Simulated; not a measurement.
# Lu chain started as a dimerised line: period, moment and channels by functional, part 2 of 4

Aim: how far do the period, the moment and the conductance of the Lu chain started as a dimerised line depend on the functional, the datasets and spin-orbit coupling, and at what cost?

DFT PBE, plane waves, PAW; relaxation of a chain's period (the session's first sound run).

So far. Step 2 (The relaxed wire, level PBE, cutoff 420 eV): The cell's length comes to 6.513 Å with an absolute moment of 2.62 μB a cell.

## Step 3: Bands of the perfect wire, level PBE, k-mesh 1×1×13

This step: DFT PBE, plane waves, PAW; channels and complex bands of a perfect chain.

At the relaxed period the Bloch states of the perfect chain are found at each energy: those that move forward count the open channels, and those that decay describe how a disturbance dies away inside the wire itself. An energy step of 0.035 eV is under the 0.039 eV that the program asks for its thermal average at 300 K.

input.yaml

```yaml
crystal:
  lattice:
    - [7.5, 0.0, 0.0]
    - [0.0, 7.5, 0.0]
    - [0.0, 0.0, 6.5125835258]
  atoms:
    - { symbol: Lu, position: [0.5, 0.5, 0.996045166], spin: 0.56 }
    - { symbol: Lu, position: [0.5, 0.5, 0.453954834], spin: 0.56 }
magnetization:
  spin_polarized: true
kpoints:
  mp_grid: { grid: [1, 1, 13] }
  band_path: { path: ["Γ", Z], npoints: 60 }
scf:
  occupations: { method: fermi_dirac, width: 0.05 }
hamiltonian:
  xc: pbe
output:
  transmission:
    e_range: [-2, 2]
    de: 0.035
    kmesh: [1, 1]
    reduced_basis: true
    leads: [[0, 0]]
  dos: { projected: true, e_range: [-6, 4] }
  write_potential: true
  write_density: true
  volumetric_format: npy
  elf: true
```

Run with:

```sh
$ dft run input.yaml --threads 4 --pin off --max-ram 8192MiB --backend cpu --events-out ev --progress --plain --runs-dir out
```

Numbers of over 12 decimals in the logs are rounded to 6 here.

The program printed:

```text
Lu: projections on atomic orbitals take those of the free atom [Kr 4d10] 4f14 5s2 5p6 5d1 6s2, of charge +0.00 (hamiltonian.pseudopotentials.projection_atoms); the dataset's partial waves leave at most 5.1e-5 of an orbital's norm unspanned inside its sphere
[...]
Crystal: 2 atoms, lattice volume = 366.333 Å³
Basis set: ecut = 420 eV, 7133 PW (Γ)
Bands: 31, of which v1, the nominal top of the filled ones, is band 25 counted from 1 (24 counted from 0)
Symmetry: 16 space group operations
[...]
k-points: 7 of 13
[...]
Starting moments: Σ|m| = 1.12 μB on 2 of 2 sites
[...]
SCF iter   1: F=—  HF=-29458.893250 eV  |F-HF|=—  |Δ(HF+E_count)|=         —  Δρ=1.02e-2 (↑1.02e-2 ↓5.42e-3)  dr2=1.88e0  dr2_m=4.54e-2  M=1.714 μB ∫|m|=1.714 μB  β_m=0.30  ethr=3.10e-3  ⟨swp⟩=7.6  Hψ=1965  notcnv=0
[...]
SCF iter  12: F=-29458.823455 eV  HF=-29458.823455 eV  |F-HF|=1.32e-9  |Δ(HF+E_count)|=   1.59e-8  Δρ=3.14e-7 (↑3.14e-7 ↓2.82e-7)  dr2=5.02e-10  dr2_m=2.57e-10  M=2.625 μB ∫|m|=2.625 μB  ethr=6.77e-12  ⟨swp⟩=3.3  Hψ=1837  notcnv=0
SCF 1 converged in 12 iterations: F = -29458.823455 eV  dr2 = 5.02e-10
[...]
transmission: 18 of 108 steps passed
transmission: 27 of 108 steps passed
[...]
transmission: 108 of 108 steps passed
WARN: The input density's exchange-correlation potential varies sharply where the density is thin. Do not read a vacuum level from v_tot or v_xc, or from such a field of the output density. On a cell that repeats whose density bears no net charge and no dipole along the vacuum's axis use v_es (v_loc + v_h of the components); under efield.dipole_correction with no amplitude use v_es + v_field, which holds any external [...]
NSCF: frozen V_eff on 61 k-points
SCF converged after 12 iterations
Magnetization: 2.6245 μB (26.3123 up, 23.6877 down)
Absolute magnetization: 2.6490 μB (∫|ρ↑−ρ↓|, with the PAW one-centre terms)
[...]
Per-site moments (μB) at R_I (Å): [(0.562702, 1.230147), (0.562702, 1.230147)]
Free energy (F): -29458.823455 eV
[...]
Internal energy: -29458.801745 eV  (E = F + TS)
E sigma→0 (E₀):  -29458.812600 eV
Entropy (-TS):   -0.021710 eV (-10.855 meV/atom)
Fermi energy:    0.063697 eV
[...]
--- Band table (eV; the first three rows and the last of 14) ---
  k-point 0 ↑: bands = [... 21 lower, -6.3361, -3.7945, -0.6059, -0.6059, -0.2618, 0.2667, 0.4573, 0.6784, ... 2 higher]
  k-point 1 ↑: bands = [... 21 lower, -6.3376, -3.7558, -0.5881, -0.5881, -0.2547, 0.0865, 0.4707, 0.6901, ... 2 higher]
  k-point 2 ↑: bands = [... 21 lower, -6.3420, -3.6416, -0.5361, -0.5361, -0.4064, -0.0698, 0.5102, 0.7245, ... 2 higher]
  k-point 6 ↓: bands = [... 21 lower, -6.2958, -1.7626, -1.3787, 0.9534, 0.9534, 1.0885, 1.0885, 1.2632, ... 2 higher]
--- Transmission ---
  basis      : 497 plane waves across, 9 finite elements along
  points     : 1, standing for a mesh of 1 x 1
  filling    : by the input's occupations and mesh, since the crystals that have channels conduct as metals do. If one of these is a semiconductor, that mesh has misplaced its level
  energies   : 115 from -2.000000 to 1.990000 eV about the Fermi level, 0.035000 eV apart; the leads are filled to 0.000000 eV, and channels, transmission and decay are at -0.005000 eV
  crystal 0  : Lu2, at the sites [0, 0], period 6.5126 Å: whole cells are its period
    offset         : up to 0.0000 Å between an atom of the period and one for which it stands
    filled         : 6.1 meV over the level at which it is neutral
    channels       : 2.000000e0 up, 1.000000e0 down
    conductance    : 2.0584e14 S/m² at 300 K; may be off by some 0.0 % by where its bands' edges are placed, 0.1 % from the distance to neutral
```

The job ended after 52 s (4 threads of Arm Neoverse V2, shared host; peak memory 0.93 GiB).

Numbers from this step:

| Quantity | Value |
| --- | --- |
| energy at zero smearing | -29458.8126 eV |
| total moment | 2.625 μB |
| absolute moment | 2.649 μB |
| channels at the energy nearest the Fermi level, spin up | 2 |
| channels at the energy nearest the Fermi level, spin down | 1 |
| conductance of the lead as this run defines it | 1.494 G₀ |
| band gap | 0 eV |

The open channels of the lead by energy, zero at the Fermi level:

```tsv
energy (eV)	spin up	spin down
-2.000	1	1
-1.895	1	1
-1.790	1	1
-1.685	1	0
-1.615	1	0
-1.510	1	1
-1.405	1	1
-1.300	1	1
-1.195	1	1
-1.090	1	1
-0.985	1	1
-0.915	1	1
-0.810	1	1
-0.705	1	1
-0.600	3	1
-0.495	3	1
-0.390	3	1
-0.285	2	1
-0.215	0	1
-0.110	2	1
-0.005	2	1
0.100	2	1
0.205	1	1
0.310	1	0
0.415	2	4
0.485	4	3
0.590	4	3
0.695	4	3
0.800	1	4
0.905	1	4
1.010	1	4
1.115	2	5
1.185	3	5
1.290	3	4
1.395	4	1
1.500	2	1
1.605	2	2
1.710	2	3
1.815	0	3
1.885	0	3
```

Spin up; the slowest values at each energy, most degenerate partners merged, listed up to 1.5 1/Å. Table of Im kz of the slowest decaying states by energy, zero at the Fermi level:

```tsv
energy (eV)	decay 1 (Å⁻¹)	decay 2 (Å⁻¹)	decay 3 (Å⁻¹)	decay 4 (Å⁻¹)
-2.000	0.565	0.588	0.883	0.947
-1.790	0.525	0.550	0.847	0.914
-1.615	0.488	0.517	0.817	0.885
-1.405	0.437	0.473	0.777	0.848
-1.195	0.376	0.426	0.735	0.809
-0.985	0.298	0.373	0.690	0.767
-0.810	0.203	0.323	0.649	0.729
-0.600	0.248	0.595	0.680	0.866
-0.390	0.131	0.534	0.625	0.829
-0.215	0.0453	0.0474	0.475	0.574
-0.005	0.137	0.389	0.503	0.752
0.205	0.00687	0.142	0.273	0.416
0.415	0.0599	0.0798	0.297	0.649
0.590	0.0667	0.107	0.595	0.820
0.800	0.0420	0.0514	0.0529	0.0565
1.010	0.0309	0.0943	0.095	0.373
1.185	0.111	0.393	0.712	1.01
1.395	0.401	0.669	0.974	1.08
1.605	0.0925	0.399	0.623	0.941
1.815	0.0792	0.133	0.140	0.390
```

Spin down; the slowest values at each energy, most degenerate partners merged, listed up to 1.5 1/Å. The Im kz of the slowest decaying states by energy, zero at the Fermi level:

```tsv
energy (eV)	decay 1 (Å⁻¹)	decay 2 (Å⁻¹)	decay 3 (Å⁻¹)	decay 4 (Å⁻¹)
-2.000	0.659	0.725	0.949	1.02
-1.790	0.626	0.698	0.917	0.994
-1.615	0.0152	0.597	0.674	0.889
-1.405	0.560	0.643	0.854	0.935
-1.195	0.522	0.609	0.816	0.900
-0.985	0.481	0.573	0.776	0.863
-0.810	0.444	0.539	0.741	0.830
-0.600	0.397	0.494	0.696	0.788
-0.390	0.344	0.443	0.646	0.743
-0.215	0.292	0.392	0.601	0.702
-0.005	0.214	0.317	0.540	0.649
0.205	0.044	0.209	0.468	0.588
0.415	0.380	0.517	0.731	0.870
0.590	0.0796	0.282	0.446	0.689
0.800	0.116	0.336	0.633	0.807
1.010	0.133	0.142	0.564	0.770
1.185	0.139	0.486	0.738	1.05
1.395	0.0083	0.0465	0.137	0.280
1.605	0.0548	0.123	0.348	0.652
1.815	0.0852	0.371	0.604	0.949
```

The electronic bands at the labelled points (eV, zero at the Fermi level):

```tsv
point	up 25	up 26	up 27	up 28	down 24	down 25	down 26	down 27
Γ	-0.67	-0.33	0.20	0.39	0.21	0.35	0.35	0.46
halfway	-0.49	-0.49	0.01	0.53	-0.42	0.54	0.54	0.57
Z	-0.23	-0.23	0.47	0.47	-1.56	0.94	0.94	0.97
```

Spin density in the ca plane at fractional y = 0.500, with atoms of Lu within 0.2 Å of it.

Values in units of 1e-2 e/Å³, 11 rows by 16 columns, each cell a mean:
```
 0.0  0.1  0.1  0.1  0.1  0.1  0.1  0.0  0.0  0.0  0.0  0.0  0.0  0.0  0.0  0.0
 0.1  0.3  0.4  0.4  0.4  0.3  0.2  0.1  0.1  0.1  0.1  0.1  0.1  0.1  0.1  0.1
 0.5  1.1  1.7  1.9  1.9  1.5  0.9  0.3  0.2  0.3  0.3  0.4  0.4  0.3  0.2  0.2
 1.3  3.9  5.4  5.7  5.7  5.1  3.0  1.0  1.4  1.9  1.6  1.3  1.4  1.7  1.9  1.1
 2.3  8.5  9.7  8.6  8.8  9.9  6.5  2.9  9.5  8.2  4.3  2.9  3.1  5.2  9.7  7.7
 4.4  6.7  8.6  7.7  7.9  8.4  5.7  5.6 10.0  8.6  5.1  3.5  3.7  6.1  9.5  9.5
 2.1  7.7  9.1  8.4  8.5  9.1  5.9  2.2  6.9  6.4  3.6  2.5  2.7  4.2  7.4  5.5
 1.0  2.7  4.0  4.4  4.3  3.7  2.1  0.7  0.7  1.0  1.0  1.0  1.0  1.1  1.0  0.5
 0.3  0.7  1.1  1.3  1.3  1.0  0.6  0.3  0.1  0.2  0.2  0.2  0.2  0.2  0.1  0.1
 0.1  0.2  0.2  0.3  0.3  0.2  0.1  0.1  0.0  0.0  0.0  0.1  0.1  0.0  0.0  0.1
 0.0  0.0  0.0  0.0  0.0  0.0  0.0  0.0  0.0  0.0  0.0  0.0  0.0  0.0  0.0  0.0
```
Columns run along c (6.5 Å), rows up along a (7.5 Å). Atoms in or near the plane, at fractional coordinates: Lu at (0.00, 0.50), Lu at (0.45, 0.50).

Electrostatic potential energy in the ca plane at fractional y = 0.500, with atoms of Lu within 0.2 Å of it. With pseudopotentials it is smooth inside the atoms' cores, unlike the true potential.

Ten even steps from '_' (-76 eV) to '@' (3 eV), each cell a mean:
```
@@@@@@@@@@@@@@@@@@@@@@@@@@@@@@@@@@@@
@@@@@@@@@@@@@@@@@@@@@@@@@@@@@@@@@@@@
@@@@@@@@@@@@@@@@@@@@@@@@@@@@@@@@@@@@
@@@@@@@@@@@@@@@@@@@@@@@@@@@@@@@@@@@@
@@@@@@@@@@@@@@@@@@@@@@@@@@@@@@@@@@@@
@@@@@@@@@@@@@@@@@@@@@@@@@@@@@@@@@@@@
%%%%@@@@@@@@@@%%%%%%@@@@@@@@@@@@%%%%
++**%%@@@@@@%%**++**%%@@@@@@@@%%##++
__--**%%@@%%++::__::**%%@@@@@@##==..
____++%%%%##--______==%%@@@@@@##::__
__..**%%@@%%==______==%%@@@@@@##--__
--++##@@@@%%##==--==##%%@@@@@@%%**--
##%%@@@@@@@@%%######%%@@@@@@@@@@%%##
@@@@@@@@@@@@@@@@@@@@@@@@@@@@@@@@@@@@
@@@@@@@@@@@@@@@@@@@@@@@@@@@@@@@@@@@@
@@@@@@@@@@@@@@@@@@@@@@@@@@@@@@@@@@@@
@@@@@@@@@@@@@@@@@@@@@@@@@@@@@@@@@@@@
@@@@@@@@@@@@@@@@@@@@@@@@@@@@@@@@@@@@
@@@@@@@@@@@@@@@@@@@@@@@@@@@@@@@@@@@@
@@@@@@@@@@@@@@@@@@@@@@@@@@@@@@@@@@@@
```
Columns run along c (6.5 Å; values clipped at the 3rd and 97th percentile), rows up along a (7.5 Å). Atoms in or near the plane, at fractional coordinates: Lu at (0.00, 0.50), Lu at (0.45, 0.50).

Valence density in the ca plane at fractional y = 0.500, with atoms of Lu within 0.2 Å of it. It is the smooth field of the valence electrons, not physical close to the nuclei.

Values in e/Å³, 11 rows by 16 columns, each cell a mean:
```
 0  0  0  0  0  0  0  0  0  0  0  0  0  0  0  0
 0  0  0  0  0  0  0  0  0  0  0  0  0  0  0  0
 0  0  0  0  0  0  0  0  0  0  0  0  0  0  0  0
 0  0  0  0  0  0  0  0  0  0  0  0  0  0  0  0
10  3  0  0  0  1  5 10  5  1  0  0  0  0  2  7
31  8  1  0  0  2 15 33 16  2  0  0  0  0  4 23
 4  1  0  0  0  0  2  4  2  0  0  0  0  0  1  3
 0  0  0  0  0  0  0  0  0  0  0  0  0  0  0  0
 0  0  0  0  0  0  0  0  0  0  0  0  0  0  0  0
 0  0  0  0  0  0  0  0  0  0  0  0  0  0  0  0
 0  0  0  0  0  0  0  0  0  0  0  0  0  0  0  0
```
Columns run along c (6.5 Å), rows up along a (7.5 Å). Atoms in or near the plane, at fractional coordinates: Lu at (0.00, 0.50), Lu at (0.45, 0.50).

By hand: the program gives 2.0584 × 10^14 S/m² over the cell's cross-section of 56.25 Å² = 5.625 × 10^-19 m², so one cell conducts 1.158 × 10^-4 S. Divided by G0 = 2e²/h = 7.748 × 10^-5 S this is 1.49 G0, a resistance of 8.64 kΩ.

At the computed energy nearest the Fermi level there are 2 spin-up and 1 spin-down channels, and the thermal average gives 1.49 G₀.

## Step 4: The relaxed wire

This step: DFT RPBE, plane waves, PAW; relaxation of a chain's period.

The relaxation is repeated under another functional. RPBE strengthens the exchange enhancement and tends to longer, weaker bonds than PBE.

input.yaml, the sections that differ from step 3:

```yaml
crystal:
  lattice:
    - [7.5, 0.0, 0.0]
    - [0.0, 7.5, 0.0]
    - [0.0, 0.0, 7.106]
  atoms:
    - { symbol: Lu, position: [0.5, 0.5, 0.0], spin: 0.5 }
    - { symbol: Lu, position: [0.5, 0.5, 0.45], spin: 0.5 }
kpoints:
  mp_grid: { grid: [1, 1, 12] }
hamiltonian:
  xc: rpbe
relax:
  cell: { fix: [a, b, alpha, beta, gamma] }
  max_steps: 60
# magnetization, scf: as in step 3
# output: removed
```

The program printed:

```text
[...]
Crystal: 2 atoms, lattice volume = 399.712 Å³
Basis set: ecut = 420 eV, 7839 PW (Γ), exchange–correlation on 108×108×96 points (8 copies of the dense FFT grid, shifted against one another)
Bands: 31, of which v1, the nominal top of the filled ones, is band 25 counted from 1 (24 counted from 0)
Symmetry: 16 space group operations
[...]
0.000000       0.000000      -0.005222
  P = ⅓ Tr σ = -0.2070 GPa (-2.070 kbar)
--- Relaxed structure (7 steps of the walk, 7 accepted, 1 SCFs on fresh bases) ---
[...]
cell:  # Å, volume = 376.2941 Å³
    - [7.5, 0.0, 0.0]
    - [0.0, 7.5, 0.0]
    - [0.0, 0.0, 6.689672]
  atoms:
    - { symbol: Lu, position: [0.5, 0.5, -0.000398759] }
    - { symbol: Lu, position: [0.5, 0.5, 0.450399] }
[key lines of the parts left out:]
SCF converged after 7 iterations
Magnetization: 2.5108 μB (26.2554 up, 23.7446 down)
Free energy (F): -29483.962134 eV
Fermi energy:    0.106888 eV
```

Run time: 34 s. Hardware: 4 threads; peak memory 0.75 GiB; 2.1 min of CPU time.

Step by step:

```tsv
step	energy less that of the first step (eV)	largest force component (eV/Å)	pressure (GPa)	volume (Å³)
1	0.0000	0.2349	-0.32	399.71
2	-0.0094	0.1636	-0.30	397.72
3	-0.0255	0.0713	-0.26	389.06
4	-0.0301	0.2658	-0.14	375.72
5	-0.0375	0.0725	-0.21	378.38
6	-0.0386	0.0115	-0.19	374.88
7	-0.0387	0.0001	-0.20	376.29
8*	-0.0379	0.0003	-0.21	376.29
```

Relaxation steps marked * repeat the geometry before them on a plane-wave basis chosen anew for their cell, so energy and pressure can jump there.

The run keeps the 16 symmetry operations that it works with, so distortions that break them were not tested.

```tsv
cell as run	before	after	change
c (Å)	7.106	6.690	-5.9 %
```

The relaxed structure:

```
Lu
1.0
     7.50000    0.00000    0.00000
     0.00000    7.50000    0.00000
     0.00000    0.00000    6.68967
Lu
2
Direct
  0.50000 0.50000 0.99960
  0.50000 0.50000 0.45040
```

The cell's length comes to 6.690 Å, +2.7 % against the first run, with an absolute moment of 2.54 μB a cell.

## Step 5: The wire at its relaxed period, level RPBE, k-mesh 1×1×12

This step: DFT RPBE, plane waves, PAW; channels and complex bands of a perfect chain.

The channels are counted again under RPBE, at the period that it gave.

input.yaml

```yaml
crystal:
  lattice:
    - [7.5, 0.0, 0.0]
    - [0.0, 7.5, 0.0]
    - [0.0, 0.0, 6.6896723867]
  atoms:
    - { symbol: Lu, position: [0.5, 0.5, 0.999601241], spin: 0.54 }
    - { symbol: Lu, position: [0.5, 0.5, 0.450398759], spin: 0.54 }
magnetization:
  spin_polarized: true
kpoints:
  mp_grid: { grid: [1, 1, 12] }
  band_path: { path: ["Γ", Z], npoints: 60 }
scf:
  occupations: { method: fermi_dirac, width: 0.05 }
hamiltonian:
  xc: rpbe
output:
  transmission:
    e_range: [-2, 2]
    de: 0.035
    kmesh: [1, 1]
    reduced_basis: true
    leads: [[0, 0]]
  dos: { projected: true, e_range: [-6, 4] }
```

The program printed:

```text
[...]
Crystal: 2 atoms, lattice volume = 376.294 Å³
Basis set: ecut = 420 eV, 7351 PW (Γ)
Bands: 31, of which v1, the nominal top of the filled ones, is band 25 counted from 1 (24 counted from 0)
Symmetry: 16 space group operations
[...]
k-points: 7 of 12
[...]
Starting moments: Σ|m| = 1.08 μB on 2 of 2 sites
[...]
--- Transmission ---
  basis      : 497 plane waves across, 9 finite elements along
  points     : 1, standing for a mesh of 1 x 1
[...]
crystal 0  : Lu2, at the sites [0, 0], period 6.6897 Å: whole cells are its period
[...]
filled         : 6.0 meV under the level at which it is neutral
    channels       : 2.000000e0 up, 1.000000e0 down
[...]
[key lines of the parts left out:]
SCF converged after 13 iterations
Magnetization: 2.5109 μB (26.2554 up, 23.7446 down)
Free energy (F): -29483.962185 eV
Fermi energy:    0.106899 eV
```

It took 50 s on 4 threads; peak memory 0.94 GiB.

At the computed energy nearest the Fermi level there are 2 spin-up and 1 spin-down channels, and the thermal average gives 1.44 G₀.

## Step 6: Relaxation of atoms and period

This step: DFT PBEsol, plane waves, PAW; relaxation of a chain's period.

The relaxation is repeated under another functional. PBEsol weakens PBE's gradient terms and usually lands between LDA and PBE.

input.yaml, the sections that differ from step 5:

```yaml
crystal:
  lattice:
    - [7.5, 0.0, 0.0]
    - [0.0, 7.5, 0.0]
    - [0.0, 0.0, 7.106]
  atoms:
    - { symbol: Lu, position: [0.5, 0.5, 0.0], spin: 0.5 }
    - { symbol: Lu, position: [0.5, 0.5, 0.45], spin: 0.5 }
kpoints:
  mp_grid: { grid: [1, 1, 12] }
hamiltonian:
  xc: pbesol
relax:
  cell: { fix: [a, b, alpha, beta, gamma] }
  max_steps: 60
# magnetization, scf: as in step 5
# output: removed
```

The program printed:

```text
[...]
Crystal: 2 atoms, lattice volume = 399.712 Å³
Basis set: ecut = 420 eV, 7839 PW (Γ), exchange–correlation on 108×108×96 points (8 copies of the dense FFT grid, shifted against one another)
Bands: 31, of which v1, the nominal top of the filled ones, is band 25 counted from 1 (24 counted from 0)
Symmetry: 16 space group operations
[...]
0.000000       0.000000      -0.005678
  P = ⅓ Tr σ = -0.2577 GPa (-2.577 kbar)
--- Relaxed structure (6 steps of the walk, 6 accepted, 1 SCFs on fresh bases) ---
[...]
cell:  # Å, volume = 355.4791 Å³
    - [7.5, 0.0, 0.0]
    - [0.0, 7.5, 0.0]
    - [0.0, 0.0, 6.319628]
  atoms:
    - { symbol: Lu, position: [0.5, 0.5, -0.00735661] }
    - { symbol: Lu, position: [0.5, 0.5, 0.457357] }
[key lines of the parts left out:]
SCF converged after 8 iterations
Magnetization: 2.7732 μB (26.3866 up, 23.6134 down)
Free energy (F): -29216.355783 eV
Fermi energy:    0.106993 eV
```

Elapsed: 28 s, on 4 threads; peak memory 0.75 GiB.

The steps of the relaxation:

```tsv
step	energy less that of the first step (eV)	largest force component (eV/Å)	pressure (GPa)	volume (Å³)
1	0.0000	0.2503	-0.52	399.71
2	-0.0410	0.2298	-0.55	393.22
3	-0.1304	0.2122	-0.36	373.75
4	-0.1745	0.0166	-0.23	353.86
5	-0.1746	0.0067	-0.27	356.47
6	-0.1748	0.0000	-0.25	355.48
7*	-0.1738	0.0000	-0.26	355.48
```

Relaxation steps marked * repeat the geometry before them on a plane-wave basis chosen anew for their cell, so energy and pressure can jump there.

Forces are held to the 16 operations that the run works with; a distortion that breaks them can't arise in this run.

```tsv
cell as run	before	after	change
c (Å)	7.106	6.320	-11.1 %
```

The atoms that moved most (Å, along periodic axes as changes of fractional coordinates times the final cell, across vacuum about the mean position):

```tsv
atom	dx	dy	dz	length
Lu1	0.000	0.000	-0.046	0.046
Lu2	0.000	0.000	0.046	0.046
```

The relaxed structure:

```
Lu
1.0
     7.50000    0.00000    0.00000
     0.00000    7.50000    0.00000
     0.00000    0.00000    6.31963
Lu
2
Direct
  0.50000 0.50000 0.99264
  0.50000 0.50000 0.45736
```

The cell's length comes to 6.320 Å, -3.0 % against the first run, with an absolute moment of 2.80 μB a cell.

(Continued in part 3 of 4.)

[Logs are printed without paths, hosts, clocks, repeated set-up lines and the standing remarks that a program may print on its own settings, such as how far it seeks lower states.]

[Hosts, paths, dates, database ids (printed as entryN), source tags and the programs' standing remarks are cut or masked in the printed files.]
